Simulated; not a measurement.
# Honeycomb BeS monolayer in a perpendicular field, part 2 of 2

What dipole does a perpendicular field induce in the honeycomb BeS monolayer, and does the gap follow? A positive field points along +c.

Plane-wave DFT, PBE-D3(BJ), built-in PAW (set soft_1); PAW set soft_1.

So far, gap on the k-mesh (eV): step 2 (relaxing the slab) 4.48.

### Step 3. Single point, field 0

A sawtooth potential applies the field, turning back in the middle of the vacuum. With the dipole correction the typed value is the field outside the slab. The induced dipole is small, so the SCF threshold is tight.

The cell differs from the one that the last finished run ended in (c 31.000 → 18.000 Å).

input.yaml

```yaml
crystal:
  lattice:
    - [3.4404929887, 0.0, 0.0]
    - [-1.7202464944, 2.9795543298, 0.0]
    - [0.0, 0.0, 18.0]
  atoms:
    - { symbol: S, position: [0.6666666667, 0.3333333333, 0.5] }
    - { symbol: Be, position: [0.3333333333, 0.6666666667, 0.5] }
kpoints:
  mp_grid: { grid: [18, 18, 1] }
  band_path:
    path: [[0, 0, 0], [0.5, 0, 0], [0.33333333, 0.33333333, 0], [0, 0, 0]]
    npoints: 16
hamiltonian:
  xc: pbe
  dispersion: d3bj
  pseudopotentials: { kind: paw, paw: { folder: soft_1 } }
scf:
  occupations: { method: fermi_dirac, width: 0.02585 }
  convergence: { dr2_threshold: 1.0e-10 }
efield:
  axis: 3
  dipole_correction: true
  ramp_position: 0.97
  ramp_width: 0.06
  amplitude: 0
output:
  dos: { projected: true, e_range: [-6, 5] }
  write_potential: true
  write_density: true
  volumetric_format: npy
  elf: true
```

Command:

```bash
dft run input.yaml --threads 2 --pin off --max-ram 3072MiB --backend cpu --events-out ev --progress --plain --runs-dir out
```

Numbers of over 12 decimals in the logs are rounded to 6 here.

The program printed:

```text
[...]
Crystal: 2 atoms, lattice volume = 184.520 Å³
Basis set: ecut = 420 eV, 3577 PW (Γ)
Bands: 8, of which v1, the nominal top of the filled ones, is band 4 counted from 1 (3 counted from 0)
Symmetry: 6 space group operations
k-points: 37 of 324 (time reversal used)
[...]
SCF iter   1: F=—  HF=-997.141973 eV  |F-HF|=—  |Δ(HF+E_count)|=         —  Δρ=2.09e-2  dr2=1.09e0  ethr=3.10e-3  p=0.000 e·Å  D=6.42e-16 V/Å  ΔV_dip=-0.00 eV  dr2_dipole=9.20e-11  V_vac-E_F(+/−)=6.01/6.01 eV  ⟨swp⟩=11.6  Hψ=3938  notcnv=0
efield: sawtooth ramp at fractional position 0.9700 (set: `efield.ramp_position`, or a place that a band, a saddle search or an elastic batch's reference lends), width 0.0600; the density the first Hamiltonian is built on has a dipole p = 0.000 e·Å; the dipole correction subtracts the counter field D = 6.42e-16 V/Å, which shifts the + side's vacuum level by -0.00 eV against the − side's; the planar-averaged density in the ramp window peaks in size at 1.4e-8 e/Å³
[...]
SCF iter   2: F=—  HF=-996.816507 eV  |F-HF|=—  |Δ(HF+E_count)|=   3.25e-1  Δρ=8.95e-3  dr2=1.13e-1  ethr=3.10e-3  p=0.000 e·Å  D=6.72e-6 V/Å  ΔV_dip=-0.00 eV  dr2_dipole=7.68e-10  V_vac-E_F(+/−)=4.63/4.63 eV  ⟨swp⟩=2.7  Hψ=942  notcnv=0
[...]
SCF iter  10: F=-996.802813 eV  HF=-996.802813 eV  |F-HF|=4.66e-12  |Δ(HF+E_count)|=  4.09e-12  Δρ=1.03e-7  dr2=1.44e-11  ethr=1.25e-12  p=-0.000 e·Å  D=-6.58e-8 V/Å  ΔV_dip=0.00 eV  dr2_dipole=2.91e-14  V_vac-E_F(+/−)=4.19/4.19 eV  ⟨swp⟩=2.0  Hψ=571  notcnv=0
[...]
SCF 1 converged in 10 iterations: F = -996.802813 eV  dr2 = 1.44e-11
[...]
NSCF: frozen V_eff on 49 k-points
efield: sawtooth ramp at fractional position 0.9700 (kept from the solve that this one continues, or follows in the run), width 0.0600; the density the first Hamiltonian is built on has a dipole p = -0.000 e·Å; the dipole correction subtracts the counter field D = -6.58e-8 V/Å, which shifts the + side's vacuum level by +0.00 eV against the − side's; the planar-averaged density in the ramp window peaks in size at 4.8e-9 e/Å³
WARN: The output density's exchange-correlation potential varies sharply where the density is thin. Do not read a vacuum level from v_tot or v_xc, or from such a field of the output density. On a cell that repeats whose density bears no net charge and no dipole along the vacuum's axis use v_es (v_loc + v_h of the components); under efield.dipole_correction with no amplitude use v_es + v_field, which holds any externa [...]
SCF converged after 10 iterations
Free energy (F): -996.802813 eV
[...]
Internal energy: -996.802813 eV  (E = F + TS)
E sigma→0 (E₀):  -996.802813 eV
Fermi energy:    -2.450185 eV
Dipole field:    D = -0.000000 V/Å  (p = -0.000000 e·Å, saw-weighted, corrected)
Work function:   Φ+ = 4.1874 eV   Φ− = 4.1874 eV
Levels:          The Fermi level and band energies are counted from a zero that moves with the ramp; work functions are not
[...]
--- Band table (eV; the first three rows and the last of 37) ---
[...]
```

Run time: 5.8 s. Hardware: 2 threads of Arm Neoverse V1, shared host; peak memory 0.43 GiB; 11 s of CPU time.

Reading the cycles: dr2 is the Hartree energy of the density residual (eV), the measure of convergence; HF is the Harris–Foulkes estimate of the energy, which meets the free energy F at convergence.

This step gave:

* dipole along the normal: -3.11e-7 e·Å
* gap along the path: 4.478 eV
* smallest direct gap along the path: 4.616 eV
* ionisation energy, upper face: 6.423 eV
* electron affinity, upper face: 1.945 eV
* gap, the smaller of path and mesh: 4.478 eV

Running mean over a fixed 2.7 Å (it still follows the layers) of the planar mean; the ramp of the sawtooth is left out. The electron's electrostatic potential energy less the Fermi level by z:

| z (Å) | electron's electrostatic potential energy less the Fermi level (eV) |
| --- | --- |
| 3.0 | 4.19 |
| 3.5 | 4.19 |
| 4.0 | 4.19 |
| 4.5 | 4.19 |
| 5.0 | 4.18 |
| 5.5 | 4.18 |
| 6.0 | 4.13 |
| 6.5 | 3.95 |
| 7.0 | 3.10 |
| 7.5 | 0.562 |
| 8.0 | -2.57 |
| 8.5 | -4.25 |
| 9.0 | -4.56 |
| 9.5 | -4.25 |
| 10.0 | -2.57 |
| 10.5 | 0.562 |
| 11.0 | 3.10 |
| 11.5 | 3.95 |
| 12.0 | 4.13 |
| 12.5 | 4.18 |
| 13.0 | 4.18 |
| 13.5 | 4.19 |
| 14.0 | 4.19 |
| 14.5 | 4.19 |
| 15.0 | 4.19 |

The density of states has structure finer than the step of the table below, so its rows give means over 0.5 eV, whole bins alone (the curve runs from -6 to 4.04 eV). Peaks (eV: height): -4.21: 3.00, -3.85: 2.63, -3.49: 2.17, -2.55: 2.69, 2.38: 2.70, 3.43: 2.94, 4.01: 1.58.

The density of states by energy, zero at the Fermi level of the run, which the smearing sets inside the gap; means over each step:

| energy (eV) | density of states (states/eV a cell) |
| --- | --- |
| -5.5 | 0.814 |
| -5.0 | 0.913 |
| -4.5 | 1.33 |
| -4.0 | 2.02 |
| -3.5 | 1.41 |
| -3.0 | 1.48 |
| -2.5 | 1.55 |
| -2.0 | 0.0174 |
| -1.5 | 0 |
| -1.0 | 0 |
| -0.5 | 0 |
| 0.0 | 0 |
| 0.5 | 0 |
| 1.0 | 0 |
| 1.5 | 0 |
| 2.0 | 0.00711 |
| 2.5 | 1.39 |
| 3.0 | 0.999 |
| 3.5 | 2.01 |

The projected DOS per atom has structure finer than the step of the table below, so its rows give means over 0.5 eV, whole bins alone (the curve runs from -5.96 to 4.03 eV). Peaks (eV: height): -4.25: 1.28, -3.80: 1.13, -3.53: 0.827, -2.54: 1.23, 3.40: 0.526.

Layers: BeS from below. The projected DOS per atom by energy from the Fermi level; means over each step:

| energy from the Fermi level (eV) | projected DOS per atom (states/eV) |
| --- | --- |
| -5.5 | 0.393 |
| -5.0 | 0.438 |
| -4.5 | 0.629 |
| -4.0 | 0.915 |
| -3.5 | 0.687 |
| -3.0 | 0.695 |
| -2.5 | 0.756 |
| -2.0 | 0.0292 |
| -1.5 | 0 |
| -1.0 | 0 |
| -0.5 | 0 |
| 0.0 | 0 |
| 0.5 | 0 |
| 1.0 | 0 |
| 1.5 | 0 |
| 2.0 | 3.3e-4 |
| 2.5 | 0.0133 |
| 3.0 | 0.112 |
| 3.5 | 0.364 |

Electronic bands along the path, in eV, zero at the Fermi level of the run, which the smearing sets inside the gap:

| point | band 2 | band 3 | band 4 | band 5 | band 6 | band 7 | band 8 |
| --- | --- | --- | --- | --- | --- | --- | --- |
| Γ | -4.32 | -2.78 | -2.78 | 2.77 | 3.97 | 4.24 | 4.36 |
| halfway | -5.00 | -3.61 | -3.60 | 3.45 | 4.22 | 4.32 | 5.41 |
| M | -6.76 | -4.20 | -2.54 | 2.24 | 3.25 | 6.96 | 7.38 |
| halfway | -6.57 | -4.95 | -2.41 | 2.34 | 4.70 | 6.82 | 7.21 |
| K | -6.10 | -5.93 | -2.24 | 2.38 | 5.86 | 7.27 | 7.50 |
| halfway | -5.25 | -4.10 | -3.40 | 3.96 | 4.27 | 4.78 | 5.64 |
| Γ | -4.32 | -2.78 | -2.78 | 2.77 | 3.97 | 4.24 | 4.36 |

The electronic bands as a text plot (rows in eV, shown from -6.8 to 4.4 only):

```
    4.1 |++++++++++++                               +++  ++++++++
    3.7 |          + +         +++                 +   ++
    3.2 |   +++++++ +++++++++++                 +++      ++++
    2.7 |+++            ++                   +++             ++++
    2.3 |                 +++++++++++++++++++
    1.8 |
    1.3 |
    0.9 |
    0.4 |
    0.0 |
   -0.5 |
   -1.0 |
   -1.4 |
   -1.9 |
   -2.4 |                   ********************
   -2.8 |******         ****                    ***         *****
   -3.3 |   *  **** ****                           ***   ****
   -3.8 |    ***********                              ******
   -4.2 |********       *********                  ***   ********
   -4.7 |        **              **             ***   ***
   -5.1 |          **              **          *    **
   -5.6 |            *               ***  *****  ***
   -6.1 |             ***              **********
   -6.5 |                **************
         Γ                   M           K                      Γ
```

ELF in the ca plane at fractional y = 0.333, with atoms of S within 0.2 Å of it. It is the smooth field of the valence electrons, not physical close to the nuclei.

Values, 5 rows by 16 columns, each cell a mean:
```
0.00 0.00 0.00 0.00 0.00 0.03 0.39 0.79 0.78 0.49 0.06 0.00 0.00 0.00 0.00 0.00
0.00 0.00 0.00 0.00 0.00 0.06 0.53 0.63 0.49 0.64 0.11 0.00 0.00 0.00 0.00 0.00
0.00 0.00 0.00 0.00 0.00 0.03 0.40 0.79 0.77 0.51 0.06 0.00 0.00 0.00 0.00 0.00
0.00 0.00 0.00 0.00 0.00 0.00 0.10 0.44 0.49 0.14 0.01 0.00 0.00 0.00 0.00 0.00
0.00 0.00 0.00 0.00 0.00 0.00 0.08 0.40 0.45 0.13 0.01 0.00 0.00 0.00 0.00 0.00
```
Columns run along c (18.0 Å), rows up along a (3.4 Å). Atoms in or near the plane, at fractional coordinates: S at (0.50, 0.67).

Electrostatic potential energy in the ca plane at fractional y = 0.333, with atoms of S within 0.2 Å of it. With pseudopotentials it is smooth inside the atoms' cores, unlike the true potential.

Ten even steps from '0' (-23 eV) to '9' (2 eV), each cell a mean:
```
99999999999999999999732589999999999999999999
99999999999999999998200069999999999999999999
99999999999999999997000049999999999999999999
99999999999999999998300069999999999999999999
99999999999999999999743689999999999999999999
99999999999999999999877899999999999999999999
99999999999999999999877889999999999999999999
99999999999999999999877899999999999999999999
```
Columns run along c (18.0 Å; values clipped at the 3rd and 97th percentile), rows up along a (3.4 Å). Atoms in or near the plane, at fractional coordinates: S at (0.50, 0.67).

Valence density in the ca plane at fractional y = 0.333, with atoms of S within 0.2 Å of it. It is the smooth field of the valence electrons, not physical close to the nuclei.

Values in units of 1e-1 e/Å³, 5 rows by 16 columns, each cell a mean:
```
0.0 0.0 0.0 0.0 0.0 0.0 0.4 5.8 7.1 0.7 0.0 0.0 0.0 0.0 0.0 0.0
0.0 0.0 0.0 0.0 0.0 0.0 0.6 7.3 7.4 1.1 0.0 0.0 0.0 0.0 0.0 0.0
0.0 0.0 0.0 0.0 0.0 0.0 0.4 6.0 7.3 0.7 0.0 0.0 0.0 0.0 0.0 0.0
0.0 0.0 0.0 0.0 0.0 0.0 0.2 1.7 2.1 0.3 0.0 0.0 0.0 0.0 0.0 0.0
0.0 0.0 0.0 0.0 0.0 0.0 0.1 1.6 2.0 0.2 0.0 0.0 0.0 0.0 0.0 0.0
```
Columns run along c (18.0 Å), rows up along a (3.4 Å). Atoms in or near the plane, at fractional coordinates: S at (0.50, 0.67).

The gap is 4.48 eV, with the valence edge 6.42 eV and the conduction edge 1.94 eV under the upper vacuum level.

### Step 4. Single point, field 0.1 V/Å

Edit input.yaml of step 3 so:

```diff
@@ -23,7 +23,6 @@
   dipole_correction: true
-  ramp_position: 0.97
-  ramp_width: 0.06
-  amplitude: 0
+  ramp_position: 0.9306
+  ramp_width: 0.1389
+  amplitude: 0.1
 output:
-  dos: { projected: true, e_range: [-6, 5] }
   write_potential: true
@@ -31,2 +30 @@
   volumetric_format: npy
-  elf: true
```

The program printed:

```text
[...]
Crystal: 2 atoms, lattice volume = 184.520 Å³
Basis set: ecut = 420 eV, 3577 PW (Γ)
Bands: 8, of which v1, the nominal top of the filled ones, is band 4 counted from 1 (3 counted from 0)
Symmetry: 6 space group operations
k-points: 37 of 324 (time reversal used)
[...]
SCF converged after 10 iterations
Free energy (F): -996.803524 eV
[...]
Internal energy: -996.803524 eV  (E = F + TS)
E sigma→0 (E₀):  -996.803524 eV
Fermi energy:    -2.450869 eV
Dipole field:    D = 0.013950 V/Å  (p = 0.014225 e·Å, saw-weighted, corrected)
Work function:   not extracted (applied field tilts the vacuum); planar V_es + V_field profile in the machine report
[...]
--- Band table (eV; the first three rows and the last of 37) ---
[...]
```

The job ended after 5.8 s (2 threads; peak memory 0.4 GiB).

The dipole is 0.0142 e·Å, and the gap 4.477 eV.

### Step 5. Single point, field -0.1 V/Å

Edit input.yaml of step 4 so:

```diff
@@ -25,3 +25,3 @@
   ramp_width: 0.1389
-  amplitude: 0.1
+  amplitude: -0.1
 output:
```

The program printed:

```text
[...]
Crystal: 2 atoms, lattice volume = 184.520 Å³
Basis set: ecut = 420 eV, 3577 PW (Γ)
Bands: 8, of which v1, the nominal top of the filled ones, is band 4 counted from 1 (3 counted from 0)
Symmetry: 6 space group operations
k-points: 37 of 324 (time reversal used)
[...]
Free energy (F): -996.803524 eV
[...]
Internal energy: -996.803524 eV  (E = F + TS)
E sigma→0 (E₀):  -996.803524 eV
Fermi energy:    -2.450714 eV
Dipole field:    D = -0.013950 V/Å  (p = -0.014225 e·Å, saw-weighted, corrected)
Work function:   not extracted (applied field tilts the vacuum); planar V_es + V_field profile in the machine report
[...]
--- Band table (eV; the first three rows and the last of 37) ---
[...]
[key lines of the parts left out:]
SCF converged after 10 iterations
```

It took 5.8 s on 2 threads; peak memory 0.4 GiB.

The dipole is -0.0142 e·Å, and the gap 4.477 eV.

### Step 6. Response, atoms held

This step: plane-wave DFT, PBE-D3(BJ), built-in PAW (set soft_1); response to a field along the normal, atoms held; PAW set soft_1.

The dipoles give the slope, and the difference of two potentials shows where the field is screened.

Numbers from this step:

* equivalent conductor thickness p/(ε₀AE): 2.511 Å
* distance between the outer atoms: 0 Å

Dipole of the cell against applied field:

| applied field (V/Å) | dipole of the cell (e·Å) |
| --- | --- |
| -0.1000 | -0.0142 |
| 0.0000 | -3.1e-7 |
| 0.1000 | 0.0142 |

Local field over the applied field, running mean. From the potentials at -0.1 and 0.1 V/Å; running mean over 2.5 Å. The local field over applied field by z:

z (Å), local field over applied field and a bar from the least value:
```
      4.5      0.999 ##############################
      5.0      0.996 ##############################
      5.5      0.986 ##############################
      6.0      0.960 #############################
      6.5      0.896 ##########################
      7.0      0.769 #####################
      7.5      0.595 ###############
      8.0      0.419 ########
      8.5      0.267 ##
      9.0      0.205 
      9.5      0.267 ##
     10.0      0.419 ########
     10.5      0.595 ###############
     11.0      0.769 #####################
     11.5      0.896 ##########################
     12.0      0.960 #############################
     12.5      0.986 ##############################
     13.0      0.996 ##############################
     13.5      0.999 ##############################
```

Electrons, planar mean, per unit field. Induced electron density against z:

| z (Å) | induced electron density (e/Å³ per V/Å) |
| --- | --- |
| 4.5 | 4.8e-6 |
| 5.0 | 1.7e-5 |
| 5.5 | 5.8e-5 |
| 6.0 | 1.8e-4 |
| 6.5 | 5.3e-4 |
| 7.0 | 0.00137 |
| 7.5 | 0.00294 |
| 8.0 | 0.00387 |
| 8.5 | 0.00133 |
| 9.0 | 0 |
| 9.5 | -0.00133 |
| 10.0 | -0.00387 |
| 10.5 | -0.00294 |
| 11.0 | -0.00137 |
| 11.5 | -5.3e-4 |
| 12.0 | -1.8e-4 |
| 12.5 | -5.8e-5 |
| 13.0 | -1.7e-5 |
| 13.5 | -4.8e-6 |

The smaller of the gaps on the path and on the k-mesh, counted as 0 under 0.03 eV; in a wide-gap layer a fall can come from a state in the tilted vacuum. The gap stays at 4.48 eV for applied field from -0.1 to 0.1 V/Å.

By hand: between -0.1 and 0.1 V/Å the dipole changes by 0.02845 e·Å, a slope of 0.1422 e·Å²/V. A perfect conductor of thickness t has p = ε₀AEt, so t = 180.95 × 0.1422 / 10.251 = 2.51 Å (e/ε₀ = 180.95 V·Å, A in Å²).

The induced dipole is that of a conductor 2.51 Å thick.

### Step 7. Summary of results

```yaml
gap_without_field: 4.48 eV
ionisation_energy_upper_face: 6.42 eV
electron_affinity_upper_face: 1.94 eV
equivalent_conductor_thickness_atoms_held: 2.51 Å
```

What this shows: The induced dipole equals that of a perfect conductor 2.51 Å thick, for a flat layer of atoms; an out-of-plane ε follows only once a thickness t is chosen, by 1 − 1/ε = 2.51 Å / t. The gap stays within 0.01 eV of 4.48 eV over the fields run, up to 0.1 V/Å in size. Semilocal functionals give gaps that are too small, and excitons are not included.

[Logs are printed without paths, hosts, clocks, repeated set-up lines and the standing remarks that a program may print on its own settings, such as how far it seeks lower states.]

[Hosts, paths, dates, database ids (printed as entryN), source tags and the programs' standing remarks are cut or masked in the printed files.]

[Maps of the electrostatic potential energy from the program leave out the sawtooth potential of an applied field or a dipole correction, so their vacuum need not be flat; planar profiles and work functions include it.]

[The density of states shown here was stored with 400 of the rows of the run's finer table, so its peaks can read low, often by over a quarter, or be missed, and its means over a window can be off by a tenth or more.]
